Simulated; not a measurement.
# A frame of liquid (Cs,Rb)F from 1100 K, run at 300 K (78 atoms): a short ab initio trajectory, part 2 of 2

Aim: follow a frame of liquid (Cs,Rb)F from 1100 K, run at 300 K (78 atoms) for a short time with forces from DFT, then look at structure and electrons in the last frame.

Kohn-Sham DFT, PBE, PAW (set soft_2), plane waves.

The cell: 20 Cs, 19 Rb and 39 F. The network of bonds at the start is that of the classical potential that made the cell. The cell was made at 1100 K but the dynamics is set to 300 K: the trajectory isn't one at 1100 K. The ion parameters were fitted for water, not for melts. Only the Γ point is sampled, in a cell whose shortest periodic width is 14 Å.

So far. Step 2 (Dynamics started at 300 K): Over the second half of 88 fs the temperature averages 395 K, rising from about 382 to 419 K (means over the first and last quarter of that half). The conserved energy stays within 0.0042 meV/atom, peak to peak. From first frame to last F has the largest mean square displacement, 0.25 Å² at the end; the farthest move is 0.92 Å. The mean temperature of 395 K lies well off the 300 K of the input, so the thermostat hasn't yet brought the run to equilibrium.

## 3. Local order late in the run

The g(r) is a mean over the second half; what follows it is taken at the last frame.

Density 3.19 g/cm³, 33.49 Å³ an atom.

Mean of 16 frames. Pair distribution functions g(r), in bins of 0.2 Å:

| r (Å) | total | F-F | F-Cs | F-Rb | Cs-Cs | Cs-Rb | Rb-Rb |
| --- | --- | --- | --- | --- | --- | --- | --- |
| 2.30 | 0.02 | 0.00 | 0.00 | 0.08 | 0.00 | 0.00 | 0.00 |
| 2.50 | 0.63 | 0.00 | 0.29 | 2.29 | 0.00 | 0.00 | 0.00 |
| 2.70 | 1.64 | 0.00 | 2.46 | 4.12 | 0.00 | 0.00 | 0.00 |
| 2.90 | 2.13 | 0.06 | 4.50 | 3.98 | 0.00 | 0.00 | 0.00 |
| 3.10 | 1.32 | 0.17 | 3.45 | 1.62 | 0.00 | 0.00 | 0.00 |
| 3.30 | 0.79 | 0.47 | 1.74 | 0.94 | 0.00 | 0.00 | 0.00 |
| 3.50 | 0.74 | 0.53 | 0.84 | 0.98 | 0.66 | 0.56 | 0.76 |
| 3.70 | 0.92 | 1.07 | 0.44 | 0.53 | 1.78 | 1.92 | 0.91 |
| 3.90 | 1.10 | 1.79 | 0.48 | 0.58 | 1.40 | 1.54 | 1.77 |
| 4.10 | 1.07 | 1.95 | 0.37 | 0.51 | 1.32 | 1.61 | 1.29 |
| 4.30 | 1.17 | 1.52 | 0.23 | 0.66 | 1.82 | 2.71 | 1.90 |
| 4.50 | 1.03 | 1.31 | 0.74 | 0.37 | 1.89 | 1.83 | 1.15 |
| 4.70 | 0.81 | 1.16 | 0.55 | 0.30 | 1.15 | 1.16 | 1.47 |
| 4.90 | 0.91 | 1.34 | 0.75 | 0.51 | 0.99 | 0.85 | 1.37 |
| 5.10 | 0.95 | 1.53 | 0.55 | 0.57 | 0.86 | 1.49 | 0.75 |
| 5.30 | 0.89 | 1.06 | 0.71 | 0.77 | 0.62 | 1.22 | 0.97 |
| 5.50 | 1.01 | 1.02 | 0.85 | 0.64 | 1.82 | 1.87 | 0.48 |
| 5.70 | 1.07 | 1.01 | 1.01 | 1.40 | 0.42 | 1.14 | 0.97 |
| 5.90 | 1.00 | 0.88 | 1.29 | 1.15 | 0.45 | 0.65 | 1.03 |
| 6.10 | 1.12 | 0.80 | 1.65 | 1.33 | 0.68 | 0.53 | 1.06 |
| 6.30 | 1.12 | 0.68 | 1.57 | 1.35 | 0.94 | 0.91 | 0.87 |
| 6.50 | 1.03 | 0.73 | 1.41 | 1.45 | 0.55 | 0.69 | 0.19 |
| 6.70 | 0.94 | 0.60 | 1.30 | 1.31 | 0.41 | 0.74 | 0.29 |

Bonds by pair of elements; cutoffs follow the first minimum of g(r), held within bounds set by covalent radii, and pairs that aren't listed don't count as bonded:

| pair A-B | cutoff (Å) | bonds | mean length (Å) | spread (Å) | shortest (Å) | B about A | A about B |
| --- | --- | --- | --- | --- | --- | --- | --- |
| F-Cs | 3.52 | 86 | 3.01 | 0.208 | 2.59 | 2.21 | 4.3 |
| F-Rb | 3.33 | 74 | 2.85 | 0.214 | 2.46 | 1.90 | 3.90 |

The cutoffs for F-Cs and F-Rb fall short of the minimum of g(r), so counts run low and odd coordinations can be artefacts.

How many atoms have how many bonded neighbours:

| element | mean | 2 | 3 | 4 | 5 | 6 |
| --- | --- | --- | --- | --- | --- | --- |
| Cs | 4.3 | 0 | 3 | 9 | 7 | 1 |
| F | 4.10 | 1 | 9 | 16 | 11 | 2 |
| Rb | 3.90 | 1 | 4 | 10 | 4 | 0 |

Bond angles, per cent of each kind in bins of 5°:

| angle (°) | F-Cs-F | Cs-F-Rb | F-Rb-F | Cs-F-Cs | Rb-F-Rb |
| --- | --- | --- | --- | --- | --- |
| 65–70 | 4.0 | 1.4 | 2.6 | 0.0 | 0.0 |
| 70–75 | 5.4 | 1.4 | 4.4 | 5.7 | 0.0 |
| 75–80 | 6.8 | 12.2 | 8.0 | 8.6 | 6.4 |
| 80–85 | 9.5 | 10.9 | 8.8 | 14.3 | 19.1 |
| 85–90 | 10.1 | 6.8 | 9.7 | 7.1 | 6.4 |
| 90–95 | 12.8 | 9.5 | 11.5 | 12.9 | 12.8 |
| 95–100 | 8.1 | 10.9 | 8.8 | 10.0 | 10.6 |
| 100–105 | 5.4 | 7.5 | 6.2 | 4.3 | 8.5 |
| 105–110 | 4.7 | 2.0 | 4.4 | 1.4 | 8.5 |
| 110–115 | 4.0 | 3.4 | 4.4 | 7.1 | 2.1 |
| 115–120 | 5.4 | 4.8 | 5.3 | 0.0 | 2.1 |
| 120–125 | 1.4 | 0.7 | 0.9 | 2.9 | 2.1 |
| 125–130 | 2.0 | 6.8 | 1.8 | 8.6 | 4.3 |
| 130–135 | 2.7 | 2.0 | 0.9 | 4.3 | 2.1 |
| 135–140 | 2.0 | 2.0 | 0.9 | 0.0 | 0.0 |
| 140–145 | 2.0 | 0.7 | 4.4 | 2.9 | 2.1 |
| 145–150 | 1.4 | 2.0 | 2.6 | 2.9 | 2.1 |
| 150–155 | 2.7 | 3.4 | 1.8 | 2.9 | 0.0 |
| 155–160 | 0.7 | 1.4 | 3.5 | 1.4 | 4.3 |
| 160–165 | 1.4 | 4.1 | 1.8 | 0.0 | 0.0 |
| 165–170 | 3.4 | 2.0 | 5.3 | 2.9 | 6.4 |
| 170–175 | 4.0 | 2.0 | 1.8 | 0.0 | 0.0 |
| 175–180 | 0.0 | 2.0 | 0.0 | 0.0 | 0.0 |

Bond angles (no mean is given where the spread exceeds 20°):

| angle | count | mean (°) | spread (°) |
| --- | --- | --- | --- |
| F-Cs-F | 148 | - | - |
| Cs-F-Rb | 147 | - | - |
| F-Rb-F | 113 | - | - |
| Cs-F-Cs | 70 | - | - |
| Rb-F-Rb | 47 | - | - |

Bond length by coordination (bonds to H left out):

| element | coordination | atoms | mean bond length (Å) |
| --- | --- | --- | --- |
| Cs | 3 | 3 | 3.00 |
| Cs | 4 | 9 | 2.98 |
| Cs | 5 | 7 | 3.01 |
| Cs | 6 | 1 | 3.21 |
| F | 2 | 1 | 2.63 |
| F | 3 | 9 | 2.86 |
| F | 4 | 16 | 2.93 |
| F | 5 | 11 | 2.97 |
| F | 6 | 2 | 3.09 |
| Rb | 2 | 1 | 2.6 |
| Rb | 3 | 4 | 2.74 |
| Rb | 4 | 10 | 2.88 |
| Rb | 5 | 4 | 2.90 |

First main peaks of g(r), for some of the pairs, lie near 4.1 Å (F-F), 3.0 Å (F-Cs) and 2.7 Å (F-Rb).

## 4. Single point at the last frame

The last frame is solved again with fuller output, to read the electronic structure of a thermally displaced geometry.

The input, input.yaml:

```yaml
crystal:
  lattice:
    - [13.77283, 0.0, 0.0]
    - [0.0, 13.77283, 0.0]
    - [0.0, 0.0, 13.77283]
  atoms:
    - { symbol: Cs, position: [0.45663, 0.36457, 0.38793] }
    - { symbol: Cs, position: [0.44008, 0.03989, 0.64171] }
    - { symbol: Cs, position: [0.31456, 0.08166, 0.36798] }
    - { symbol: Cs, position: [0.96051, 0.37178, 0.65933] }
    [... 68 atom lines left out ...]
    - { symbol: F, position: [0.62265, 0.73413, 0.3386] }
    - { symbol: F, position: [0.28286, 0.1788, 0.92319] }
    - { symbol: F, position: [0.90678, 0.17608, 0.08793] }
    - { symbol: F, position: [0.36643, 0.89631, 0.49918] }
    - { symbol: F, position: [0.72135, 0.86534, 0.53805] }
    - { symbol: F, position: [0.29983, 0.28034, 0.28074] }
kpoints:
  mp_grid: { grid: [1, 1, 1] }
hamiltonian:
  xc: pbe
scf:
  occupations: { method: gaussian, width: 0.025 }
output:
  forces: true
  stress: true
  populations: intrinsic
  dos:
    method: { smearing: { sigma: 0.08 } }
    de: 0.1
    projected: { site_lists: { Cs: [Cs], F: [F], Rb: [Rb] } }
  eigenvalues: true
  write_density: true
  write_potential: true
  volumetric_format: npy
  elf: true
```

On the command line:

```sh
> dft run input.yaml --threads 4 --pin off --max-ram 8192MiB --backend cpu --events-out ev --progress --plain --runs-dir out
```

Numbers of over 12 decimals in the logs are rounded to 6 here.

The program printed:

```text
[...]
Crystal: 78 atoms, lattice volume = 2612.580 Å³
Basis set: ecut = 420 eV, 50883 PW (Γ), exchange–correlation on 192×192×192 points (8 copies of the dense FFT grid, shifted against one another)
Bands: 390, of which v1, the nominal top of the filled ones, is band 312 counted from 1 (311 counted from 0)
Symmetry: 1 space group operations
[...]
k-points: 1
[...]
SCF iter   1: F=—  HF=-207105.486957 eV  |F-HF|=—  |Δ(HF+E_count)|=         —  Δρ=1.15e-3  dr2=6.88e-2  ethr=1.77e-3  ⟨swp⟩=7.0  Hψ=1796  notcnv=0  defer=58
[...]
SCF iter   9: F=-207105.477501 eV  HF=-207105.477501 eV  |F-HF|=2.62e-10  |Δ(HF+E_count)|=   7.42e-8  Δρ=9.29e-7  dr2=2.56e-8  ethr=1.60e-11  ⟨swp⟩=18.0  Hψ=3959  notcnv=0
SCF 1 converged in 9 iterations: F = -207105.477501 eV  dr2 = 2.56e-8
[...]
WARN: The input density's exchange-correlation potential varies sharply where the density is thin. Do not read a vacuum level from v_tot or v_xc, or from such a field of the output density. On a cell that repeats whose density bears no net charge and no dipole along the vacuum's axis use v_es (v_loc + v_h of the components); [...]
SCF converged after 9 iterations
Free energy (F): -207105.477501 eV
[...]
Internal energy: -207105.477501 eV  (E = F + TS)
E sigma→0 (E₀):  -207105.477501 eV
Fermi energy:    3.059660 eV
[...]
--- Forces (eV/Å), atoms counted from 1 ---
  atom   1  Cs    -0.05688374    -0.21008144     0.78434187
  atom   2  Cs     0.05996906    -0.65725028     0.13173339
  atom   3  Cs     0.66407917     0.17272074    -0.17240510
  atom   4  Cs     0.08489207     0.18287155     0.15052319
  atom   5  Cs     0.30560654    -0.01281570    -0.33493617
  atom   6  Cs     0.16104061     0.00885663    -0.08312768
  atom   7  Cs    -0.33132444    -0.17717420     0.39719908
  atom   8  Cs    -0.20071746    -0.53102618    -0.04656073
  atom   9  Cs    -0.43192128     0.60281733     0.19843843
  atom  10  Cs    -0.03839644    -0.20275405    -0.23523444
  atom  11  Cs     0.10892364     0.13216577    -0.11926932
  atom  12  Cs     0.19490776    -0.13130903    -0.16030054
  atom  13  Cs     0.03873728     0.26273699     0.17228825
  atom  14  Cs    -0.14417420     0.43060898     0.55621373
[...]
atom  77  F      0.30920625     0.32307836    -0.17578647
  atom  78  F     -0.19910247     0.01624145    -0.10111709
  max |Σ_I F_I| component: 4.49e-5 eV/Å
--- Stress (GPa, compression-positive) ---
       -0.575708      -0.000757      -0.030401
       -0.000757      -0.640770      -0.138710
       -0.030401      -0.138710      -0.399323
  P = ⅓ Tr σ = -0.5386 GPa (-5.386 kbar)
--- Band table (eV) ---
[...]
--- intrinsic populations: 78 sites ---
  site symbol       q [e]
     0     Cs      8.0823
     1     Cs      8.0781
     2     Cs      8.0808
[...]
77      F      7.8986
  spilling = 0.000000 (of n_electrons = 624.000000)
```

Elapsed: 16 s, on 4 threads of AMD EPYC 9R45, shared host; peak memory 3.2 GiB; 58 s of CPU time.

The program notes that the exchange-correlation potential is rough where the density is thin.

Numbers from this run:

- free energy: -207105.4775 eV
- free energy per atom: -2655.1984 eV/atom
- SCF cycles: 9
- pressure: -0.5386 GPa
- r.m.s. force component: 0.2586 eV/Å
- longest force: 0.814 eV/Å
- Fermi energy: 3.06 eV
- gap (highest filled to lowest empty level): 3.492 eV

Length of the force by element:

| element | coordination | atoms | mean length of the force (eV/Å) | spread | least | most |
| --- | --- | --- | --- | --- | --- | --- |
| Cs | all | 20 | 0.445 | 0.202 | 0.173 | 0.814 |
| F | all | 39 | 0.395 | 0.136 | 0.126 | 0.646 |
| Rb | all | 19 | 0.430 | 0.174 | 0.0845 | 0.748 |

Intrinsic-atomic-orbital charges by element:

| element | coordination | atoms | mean charge (e) | spread | least | most |
| --- | --- | --- | --- | --- | --- | --- |
| Cs | all | 20 | 0.916 | 0.0053 | 0.906 | 0.926 |
| F | all | 39 | -0.893 | 0.006 | -0.912 | -0.882 |
| Rb | all | 19 | 0.869 | 0.0095 | 0.853 | 0.885 |

States in the cell by windows of 1 eV, zero at the Fermi level; the larger projections on atomic orbitals stand beside the total:

| from (eV) | to (eV) | total | F p | Cs p | Cs s | Rb s |
| --- | --- | --- | --- | --- | --- | --- |
| -10 | -9 | 12.4 | 0.1 | 6.1 | 0.0 | 0.0 |
| -9 | -8 | 72.2 | 1.5 | 69.4 | 0.3 | 0.3 |
| -8 | -7 | 41.5 | 1.2 | 39.7 | 0.1 | 0.1 |
| -7 | -4 | 0.0 | 0.0 | 0.0 | 0.0 | 0.0 |
| -4 | -3 | 48.3 | 45.9 | 0.4 | 0.4 | 0.4 |
| -3 | -2 | 174.0 | 166.3 | 2.3 | 0.8 | 0.9 |
| -2 | -1 | 11.7 | 11.3 | 0.1 | 0.0 | 0.1 |
| -1 | 1 | 0.0 | 0.0 | 0.0 | 0.0 | 0.0 |
| 1 | 2 | 2.0 | 0.0 | 0.0 | 0.9 | 0.8 |
| 2 | 3 | 10.3 | 0.4 | 0.2 | 4.1 | 3.8 |
| 3 | 4 | 33.2 | 0.9 | 0.4 | 8.9 | 9.1 |
| 4 | 5 | 59.6 | 0.9 | 0.2 | 7.3 | 7.3 |

The curve was stored every 0.10 eV, coarse against its broadening of 0.08 eV, so these counts are rough.

Between -26 and -10 eV lie 228 more states.

The stored curve holds about 588 of the 624 electrons; the rest, give or take the few that broadening carries across the Fermi level, lie in deeper levels below its range.

The levels nearest the highest filled one (over half full), pooled over k-points and spins:

| level less the highest filled one (eV) | occupation |
| --- | --- |
| -0.147 | 2 |
| -0.137 | 2 |
| -0.115 | 2 |
| -0.0752 | 2 |
| -0.0571 | 2 |
| 0 | 2 |
| 3.49 | 0 |
| 4.32 | 0 |
| 4.39 | 0 |
| 4.43 | 0 |
| 4.56 | 0 |
| 4.70 | 0 |

Electrostatic potential energy in the bc plane at fractional x = 0.621, with atoms of Cs and Rb and F within 0.2 Å of it. With pseudopotentials it is smooth inside the atoms' cores, unlike the true potential.

Ten even steps from '0' (-35 eV) to '9' (9 eV), each cell a mean:
```
999999953799999999999999997100799999999
999999999999999999999999999878999999999
999999999999999999999999999999987778899
999999999999999999999999999998730015889
999999999999999966999999999998600003789
999768999999999854899999998899741126889
997102899999999999999999985699987788899
999536999999999999999999999999999999999
999999887788999999999999999999999999999
999998621137899999999998888889999999999
999987300005899977999988644468999999999
999988510026899400599987433358999999999
999999877778999733799998644568999999999
999964699999999999999999888899999999999
899700179999999999999999999866999999888
578853599999999999999999999300499998754
058999999999999999999999999633799987500
468899999999999999999888899999999988642
788888999999999999988654578999999998887
888888888999999999985333336899999999988
999988889999989999885333336899999999999
999999999999999999987433358999999999999
999999999999999999998877889999999999999
999999942699999999999999998313899999999
```
Columns run along b (13.8 Å; values clipped at the 3rd and 97th percentile), rows up along c (13.8 Å). Atoms in or near the plane, at fractional coordinates: Cs at (0.59, 0.15), Rb at (0.22, 0.55), Rb at (0.85, 0.81), F at (0.43, 0.50), F at (0.72, 0.98), F at (0.13, 0.39), F at (0.73, 0.34).

ELF in the bc plane at fractional x = 0.621, with atoms of Cs and Rb and F within 0.2 Å of it. It is the smooth field of the valence electrons, not physical close to the nuclei.

Ten even steps from '0' (0.00) to '9' (0.89), each cell a mean:
```
000125788874100000000000158868852000000
000012466531000000000000025787410011000
000000010000000011100000000111136776410
000000000000001455420000000001798899730
013443100000014788852000012202894279830
146887510000025889852001367741499899610
268878730000013566420002689873036775100
257888520000000110000001367752000000000
013442135663000000000000001000000000000
000003798998300222100003566542000111000
000027972389304788630037999996101232100
000004897897116878862049999998200222100
001222235662016888851038999985100010000
003788751000002455420014554221100000000
203886885100000000000000013678741000344
841588874100000000000000137877973004899
983034431000000000000000026888862017999
984000000000000000001454211355530016899
531000000000000000027999973100100002466
000013320000000000069954799510000000011
000012110000110000179831499610000000000
000000001000111000059998985100100000000
000002466530000000014787521456421000000
000125898873100000000010027888852000000
```
Columns run along b (13.8 Å), rows up along c (13.8 Å). Atoms in or near the plane, at fractional coordinates: Cs at (0.59, 0.15), Rb at (0.22, 0.55), Rb at (0.85, 0.81), F at (0.43, 0.50), F at (0.72, 0.98), F at (0.13, 0.39), F at (0.73, 0.34).

Mean intrinsic-atomic-orbital charges: Cs +0.92, F -0.89, Rb +0.87 e.

A closer look about Cs1, which bears the longest force: 13 atoms, nearest first, numbered in the order of the input, with positions taken from that point.

| atom | x | y | z | distance (Å) | bonds | intrinsic-atomic-orbital charge (e) | Fx | Fy | Fz (eV/Å) |
| --- | --- | --- | --- | --- | --- | --- | --- | --- | --- |
| Cs1 | 0.00 | 0.00 | 0.00 | 0.00 | 5 | 0.92 | -0.06 | -0.21 | 0.78 |
| F67 | 0.06 | 1.92 | -1.73 | 2.59 | 4 | -0.91 | 0.19 | 0.27 | -0.50 |
| F78 | -2.16 | -1.16 | -1.48 | 2.86 | 3 | -0.90 | -0.20 | 0.02 | -0.10 |
| F41 | 2.46 | 0.86 | 1.61 | 3.06 | 5 | -0.89 | -0.09 | -0.28 | -0.04 |
| F58 | -1.26 | 2.58 | 1.48 | 3.23 | 5 | -0.88 | 0.06 | 0.09 | 0.28 |
| F45 | -0.82 | -2.28 | 2.23 | 3.29 | 5 | -0.90 | 0.20 | 0.24 | 0.03 |
| Cs12 | 0.69 | -0.30 | -3.51 | 3.59 | 4 | 0.92 | 0.19 | -0.13 | -0.16 |
| Rb32 | 2.27 | -2.00 | 2.27 | 3.78 | 4 | 0.85 | -0.23 | 0.44 | 0.06 |
| Rb27 | -3.61 | 1.21 | 0.42 | 3.83 | 3 | 0.88 | 0.27 | 0.25 | -0.05 |
| F71 | 2.34 | -3.19 | -0.02 | 3.95 | 3 | -0.89 | -0.04 | 0.32 | -0.06 |
| Rb38 | 0.62 | 1.78 | 3.71 | 4.17 | 5 | 0.86 | 0.46 | -0.09 | 0.26 |
| Rb26 | -0.71 | 4.10 | -0.68 | 4.21 | 3 | 0.87 | -0.12 | 0.31 | 0.10 |
| Cs3 | -1.96 | -3.90 | -0.27 | 4.37 | 5 | 0.92 | 0.66 | 0.17 | -0.17 |

The column of bonds counts only the pairs F-Cs within 3.52 Å, F-Rb within 3.33 Å; other neighbours, such as metal atoms beside each other in a compound, aren't counted, and periodic images can show an atom twice.

## 5. Results

```
mean temperature, second half                                : 395 K
temperature swing, second half                               : 15.28 K
slope of the conserved energy against time, by least squares : 0.0012 meV/atom/ps
free energy per atom                                         : -2655.1984 eV/atom
pressure                                                     : -0.5386 GPa
r.m.s. force component                                       : 0.2586 eV/Å
gap (highest filled to lowest empty level)             : 3.492 eV
wall time of the 2 DFT runs                                  : 7 min
```

**Reading.** Over the second half of 88 fs the temperature averages 395 K, rising from about 382 to 419 K (means over the first and last quarter of that half). The conserved energy stays within 0.0042 meV/atom, peak to peak. The mean temperature of 395 K lies well off the 300 K of the input, so the thermostat hasn't yet brought the run to equilibrium. The run spans 0.09 ps, too short for its means to be equilibrium values. Between filled and empty levels lie 3.49 eV (at Γ alone); a semilocal functional tends to put such gaps too low. In a disordered cell it changes from sample to sample and from frame to frame.

**Limits.** The pressure of a single frame lacks the kinetic term, about 0.16 GPa here.

[Logs are printed without paths, hosts, clocks, repeated set-up lines and the standing remarks that a program may print on its own settings, such as how far it seeks lower states.]

[Hosts, paths, dates, database ids (printed as entryN), source tags and the programs' standing remarks are cut or masked in the printed files.]
